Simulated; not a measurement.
# Sc2NF2 MXene under Ti2CO2 MXene, AB: dipole of the cell against applied field, fitted and tested on a withheld row

System: Sc2NF2 MXene under Ti2CO2 MXene, AB, 2 F, 2 Sc, 1 N, 2 O, 2 Ti and 1 C in the cell. Cell as run: a = 2.985, b = 2.985, c = 30.130 Å, angles 90.0, 90.0, 120.0°, 10 atoms. From the study “Stack of Sc2NF2 MXene under Ti2CO2 MXene, shifted by a third of the diagonal in a perpendicular field”.

Method: plane-wave DFT, RPBE-D3(BJ), built-in PAW; response to a field along the normal, atoms held. There is no gap over 0.03 eV, with or without the field. The main runs have no spin polarisation; a magnetic state could lie lower and would change these results. RPBE with D3(BJ) overbinds, and the relaxed cell is some per cent too small.

Results; the value marked ? is withheld:

```tsv
applied field (V/Å)	dipole of the cell (e·Å)
-0.25	-0.1964
-0.03	-0.0772
0	-0.0609
0.03	-0.0447
0.15	?
0.25	0.0743
```

Q: Choose a law, fit it, and give the withheld dipole of the cell (applied field = 0.15 V/Å).

**Law.** In a weak field the induced dipole is proportional to the field, so the points should lie on a straight line whose intercept is the permanent dipole. In symbols, p = c0 + c1 F, with dipole of the cell in e·Å.

**Fit.** Least squares on 5 rows: the means are 0 for F and -0.06098 for the value; the sums about the means are Sxx = 0.1268 and Sxy = 0.06865. So c1 = Sxy/Sxx = 0.541404 and c0 = -0.06098 − c1 × 0 = -0.06098.

```tsv
applied field (V/Å)	computed	fit	computed − fit
-0.25	-0.1964	-0.19633	-0.00007
-0.03	-0.0772	-0.07722	0.00002
0	-0.0609	-0.06098	0.00008
0.03	-0.0447	-0.04474	0.00004
0.25	0.0743	0.07437	-0.00007
```

The slope, 0.541 e Å²/V, is the response of the cell; times 14.40 eV Å it is a polarisability volume α of 7.8 Å³. Over the cell's area of 7.719 Å², 4πα/A = 12.7 Å, which in a slab model is d (1 − 1/ε).

**Prediction.** At applied field = 0.15 V/Å the law predicts 0.02023 e·Å. The computed value is 0.0203 e·Å, within one unit of its last digit of the prediction. The row lies between fitted rows, so this is an interpolation. The miss is of the size of the rounding of the printed values.

Wall times in the study that this comes from, which may hold more runs than are used here (RPBE-D3(BJ), Sc2Ti2CNO2F2, 10 atoms, k-mesh 18×18×1, cutoff 420 eV), all on 4 threads of Arm Neoverse V1, shared host:

| run | runs | wall time |
| --- | --- | --- |
| SCF, bands and DOS | 2 | 61 s each |
| SCF and bands | 4 | 41 to 42 s each |

[Logs are printed without paths, hosts, clocks, repeated set-up lines and the standing remarks that a program may print on its own settings, such as how far it seeks lower states.]

[Hosts, paths, dates, database ids (printed as entryN), source tags and the programs' standing remarks are cut or masked in the printed files.]

[Maps of the electrostatic potential energy from the program leave out the sawtooth potential of an applied field or a dipole correction, so their vacuum need not be flat; planar profiles and work functions include it.]
